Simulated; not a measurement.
# PtC (model cell, started as rocksalt type), mode at Γ of 543.7i cm⁻¹, pattern of space group no. 44: energy from the parent against largest atomic shift, fitted and tested on a withheld row

System: PtC (model cell, started as rocksalt type), mode at Γ of 543.7i cm⁻¹, pattern of space group no. 44, 1 Pt and 1 C in the cell. Cell as run: a = 3.123, b = 3.123, c = 3.123 Å, angles 60.0, 60.0, 60.0°, 2 atoms. From the study “PtC (model cell, started as rocksalt type): a soft mode frozen in”.

Method: DFT PBEsol, scalar-relativistic, plane waves, PAW. Settings shared by all rows: cutoff 420 eV, 16×16×16 k-mesh, Methfessel-Paxton occupations, smearing width 0.2 eV. Each path keeps the symmetry of its pattern, so a lower phase may lie along a pattern not tried. Spin-orbit coupling is left out, which can matter for the heavy elements here. The starting cell was built on a prototype and not taken from a measurement, so the phase need not exist.

The table, with one value held back:

| largest atomic shift (Å) | energy from the parent (meV/atom) |
| --- | --- |
| 0 | 0.0 |
| 0.04 | ? |
| 0.08 | -21.2 |
| 0.14 | -56.0 |
| 0.22 | -93.1 |
| 0.32 | -84.5 |
| 0.45 | 60.9 |

Choose a law, fit it, and give the withheld energy from the parent (largest atomic shift = 0.04 Å).

**Law.** Measured from the parent, where it is zero, the energy is expanded in even powers of the amplitude, as for a mode whose two signs are alike. In symbols, E = c2 u² + c4 u⁴ + c6 u⁶, with energy from the parent in meV/atom.

**Fit.** Least squares on 5 rows gives c2 = -3319.73, c4 = 31100.8 and c6 = -65299.

| largest atomic shift (Å) | computed | fit | computed − fit |
| --- | --- | --- | --- |
| 0.08 | -21.2 | -19.99 | -1.21 |
| 0.14 | -56.0 | -53.61 | -2.39 |
| 0.22 | -93.1 | -95.22 | 2.12 |
| 0.32 | -84.5 | -83.94 | -0.56 |
| 0.45 | 60.9 | 60.85 | 0.05 |

The quadratic term is negative, so the parent is unstable along this mode; the fit's minimum lies at u = 0.261 Å, 102 meV/atom down.

**Prediction.** At largest atomic shift = 0.04 Å the law predicts -5.23 meV/atom. The computed value is -5.4 meV/atom, 0.17 below the prediction. The row lies between zero, where the law vanishes, and the first fitted row, so this is an interpolation. The miss is smaller than the rms residual of the fit, 1.55.

Measured cost of this study's runs, whether or not they are used above (PBEsol, PtC, 2 atoms, cutoff 420 eV), all on 4 threads of Arm Neoverse V2, shared host:

| run | k-mesh | q-mesh | runs | wall time |
| --- | --- | --- | --- | --- |
| SCF | 8×8×8 | – | 1 | 0.82 s |
| cell relaxation | 8×8×8 | – | 1 | 1.3 s |
| cell relaxation | 16×16×16 | – | 4 | 2 to 32 s each |
| DFPT phonons | 16×16×16 | – | 1 | 7.4 s |
| DFPT phonons | 16×16×16 | 4×4×4 | 1 | 4.1 min |
| SCF | 16×16×16 | – | 21 | 0.66 to 3.4 s each |
| cell relaxation | 20×20×20 | – | 1 | 25 s |
| DFPT phonons | 20×20×20 | – | 1 | 43 s |
| cell relaxation | 18×18×18 | – | 1 | 14 s |
| DFPT phonons | 18×18×18 | – | 1 | 54 s |

[Hosts, paths, dates, database ids (printed as entryN), source tags and the programs' standing remarks are cut or masked in the printed files.]
